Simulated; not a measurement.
# Neutral oxygen vacancy in amorphous ZrO₂: site energies from the mean Zr–O distance, and the effective formation energy at 1200 K

Amorphous zirconia serves as an insulating film in capacitors and memory cells, where oxygen vacancies trap charge and help current to leak. In a glass no two oxygen sites are alike, so a single formation energy doesn't fix the number of vacancies. I want to know whether a length read from the defect-free network can replace a relaxation at every site, and which one energy could stand for all the sites in equilibrium.

## What I assume

Each vacancy is made by moving one O atom to the same reservoir. The reservoir term cancels between sites, and differences of total energy are differences of formation energy. I count all energies from the lowest site.

A site with stretched or squeezed bonds stores strain, and removing the atom releases part of it. For a narrow range of mean distance x to the three Zr neighbours I keep only the first-order term:

E = a_E + b_E x

Released strain should make b_E negative if the bonds are stretched and positive if they are squeezed. I leave the sign to the fit.

| quantity | symbol | value | unit | origin |
| --- | --- | --- | --- | --- |
| mean distance to the 3 Zr neighbours before the change, withheld site (neighbours Zr₃, mean distance 2.131 Å) | x_w | 2.131 | Å | from the defect-free cell |
| process temperature | T | 1200 | K | chosen condition |

Constants: k_B = 8.6173×10⁻⁵ eV/K.

Sites of the fit: neighbours, mean distance to them in the defect-free cell, relaxed energy over the lowest site of the set, largest move of an atom (computed: unnamed code, Kohn-Sham DFT, PBE, PAW, plane waves):

| neighbours | mean distance (Å) | E (eV) | largest move (Å) |
| --- | --- | --- | --- |
| Zr₃ | 2.112 | 0 | 0.16 |
| Zr₃ | 2.134 | 0.458 | 0.37 |
| Zr₃ | 2.136 | 0.019 | 0.27 |
| Zr₃ | 2.143 | 0.504 | 0.27 |
| Zr₃ | 2.179 | 0.589 | 0.17 |

## The line

The means over the five rows are

x̄ = (2.112 + 2.134 + 2.136 + 2.143 + 2.179)/5 Å = 2.1408 Å

Ē = (0 + 0.458 + 0.019 + 0.504 + 0.589)/5 eV = 0.31400 eV

For least squares I take each row's deviations from these means, then add the squares of the first and the products of the two:

S_xx = Σ(x − x̄)² = 0.002363 Å²

S_xE = Σ(x − x̄)(E − Ē) = 0.02040 Å eV

The slope and intercept follow:

b_E = S_xE/S_xx = 0.02040/0.002363 eV/Å = 8.63 eV/Å

a_E = Ē − b_E x̄ = 0.31400 − 8.63 × 2.1408 eV = −18.16 eV

The intercept belongs to zero bond length and has no meaning of its own. The positive slope says that shorter bonds go with cheaper vacancies, but the shortest and longest sites supply nearly all of S_xE. I wouldn't read a mechanism from it. Nor does the sign show that the network is squeezed: the defect-free cell's own run is left out here, so its stress isn't among my data.

Taking |E − a_E − b_E x| row by row, I find the largest residual at 2.136 Å:

r_max = 0.25 eV

That site and the one at 2.134 Å are almost twins in mean distance, yet their energies differ by about 0.44 eV. The slope allows them about 0.02 eV.

For the withheld site the line gives

E_w = a_E + b_E x_w = −18.16 + 8.63 × 2.131 eV = 0.231 eV

## One energy for many sites

While vacancies are dilute, they don't compete for sites, and the occupation of site i is proportional to exp(−E_i/k_BT). I take the vibrational entropy as equal at all sites. With p_i the fraction of sites of kind i, the average occupation defines an effective energy:

exp(−E_eff/k_BT) = Σ p_i exp(−E_i/k_BT)

The thermal energy is

k_BT = 8.6173×10⁻⁵ eV/K × 1200 K = 0.1034 eV

If the energies were Gaussian, completing the square in the average would give Ē − σ²/(2k_BT). From the five rows,

σ = √[Σ(E − Ē)²/(5 − 1)] = 0.282 eV

E_eff^G = 0.31400 − 0.282²/(2 × 0.1034) eV = −0.0705 eV

This can't describe the computed set: an average of Boltzmann factors can't exceed its largest member, so E_eff can't fall below zero here. The Gaussian average draws most of its weight from energies near Ē − σ²/k_BT, roughly 0.8 eV below the mean, where I have no sites. A real film might have them, but only if its distribution stays Gaussian that far out.

The opposite limit keeps only the lowest site. Counting the withheld one, there are six three-coordinated sites, and I give each the weight 1/6:

E_eff^low = k_BT ln 6 = 0.1034 × ln 6 eV = 0.185 eV

| step | symbol | value | unit |
| --- | --- | --- | --- |
| mean of x over the 5 rows | x̄ | 2.1408 | Å |
| sum of squared deviations of x | S_xx | 0.002363 | Å² |
| mean of E over the rows | Ē | 0.31400 | eV |
| sum of products of the deviations of x and E | S_xE | 0.02040 | Å eV |
| slope of E against x | b_E | 8.63 | eV/Å |
| intercept of E | a_E | −18.16 | eV |
| largest residual of the rows | r_max | 0.25 | eV |
| energy of the withheld site | E_w | 0.231 | eV |
| thermal energy | k_BT | 0.1034 | eV |
| standard deviation of the rows | σ | 0.282 | eV |
| effective energy, Gaussian form | E_eff^G | −0.0705 | eV |
| effective energy if the lowest site alone counts | E_eff^low | 0.185 | eV |

| quantity | estimate | reference | unit | estimate less reference |
| --- | --- | --- | --- | --- |
| withheld site: line against its own relaxation | 0.231 | 0.527 (a) | eV | −0.296 |
| effective energy | 0.185 | 0.121 (b) | eV | +0.0640 |

(a) Full calculation: unnamed code, Kohn-Sham DFT, PBE, PAW, plane waves.

(b) The sum over all computed sites with equal weights, the withheld site included.

## What the comparison says

The first reference is the withheld site's own relaxation in density-functional theory (PBE), the same level as the fitted energies. The line is too low by 0.296 eV. The plain mean Ē would have missed by only about 0.21 eV, so here the descriptor did worse than no descriptor. It can't replace a relaxation at every site.

An error common to all the runs cancels in this test, and I would expect the site-dependent error of the single k-point to be far smaller than the miss. Nor does the size of the relaxation order the energies: two sites with the same largest move, 0.27 Å, lie at 0.019 and 0.504 eV. The near-twins show that the mean distance leaves out something important. In the full calculations, the filled level of the two electrons left in the neutral vacancy lies lower at both cheap sites than at the other three-coordinated ones, by roughly 0.1 to 0.3 eV. That doesn't make the level a general marker of cheap sites. It lies lowest of all at a four-coordinated site, whose energy is 0.42 eV, and among the four dearer three-coordinated sites the one with the highest level has the lowest energy.

The second reference is the Boltzmann sum over the same six three-coordinated sites, so it tests only my neglect of the other five. The words "all computed sites" in note (b) are too wide: two sites of other coordination were also computed and aren't in this sum. That neglect makes the estimate 0.0640 eV too high. The cause is shown by the table: the second site lies about 0.2 k_BT above the lowest and adds a Boltzmann factor of about 0.8. Raising the sum from 1 to 1.8 lowers E_eff by k_BT ln 1.8, about 0.06 eV.

The lowest site therefore holds a little over half of the vacancies, the second a little under half, and the other four together about 2 per cent. An error of 0.1 eV in the small gap could reverse the order of the first two, though together they would still dominate. For these six sites, the spread puts the effective formation energy at 0.121 eV above the lowest site, roughly 0.2 eV below the mean site energy.

## How far I trust it

Equal weights are an assumption, since these few sites from one small periodic cell needn't be a random sample. Two further sites, with four and two Zr neighbours, lie at 0.42 and 0.36 eV. Including them with equal weights would raise E_eff by about 0.03 eV, mainly because the cheap sites would become a smaller fraction.

Equilibrium also requires vacancies that move between sites during the process. Pure amorphous zirconia normally crystallises well below 1200 K, so the result describes a network held amorphous at that temperature. Charged vacancies may order the sites differently. All the relaxations also kept one fixed cell, so any stress in it enters the energies, and a network of another density could shift the sites by unequal amounts.

## Rule of thumb

When site energies spread over several k_BT, I start from the lowest of n equally weighted sites, add k_BT ln n, and subtract k_BT ln m if m sites, counting the lowest itself, lie well within k_BT of the lowest. This holds for dilute, mobile defects and for the sampled sites only; it can't supply a cheap site that the sample missed.

Wall times in the study that this comes from, which may hold more runs than are used here (PBE, k-mesh 1×1×1, cutoff 420 eV), all on 4 threads of Intel Xeon at 2.50GHz (Skylake/Cascade Lake), shared host:

| run | formula | atoms | runs | wall time |
| --- | --- | --- | --- | --- |
| SCF and DOS | ZrO2 | 84 | 1 | 2.1 min |
| relaxation of atoms | Zr28O55 | 83 | 8 | 5.6 to 21 min each |
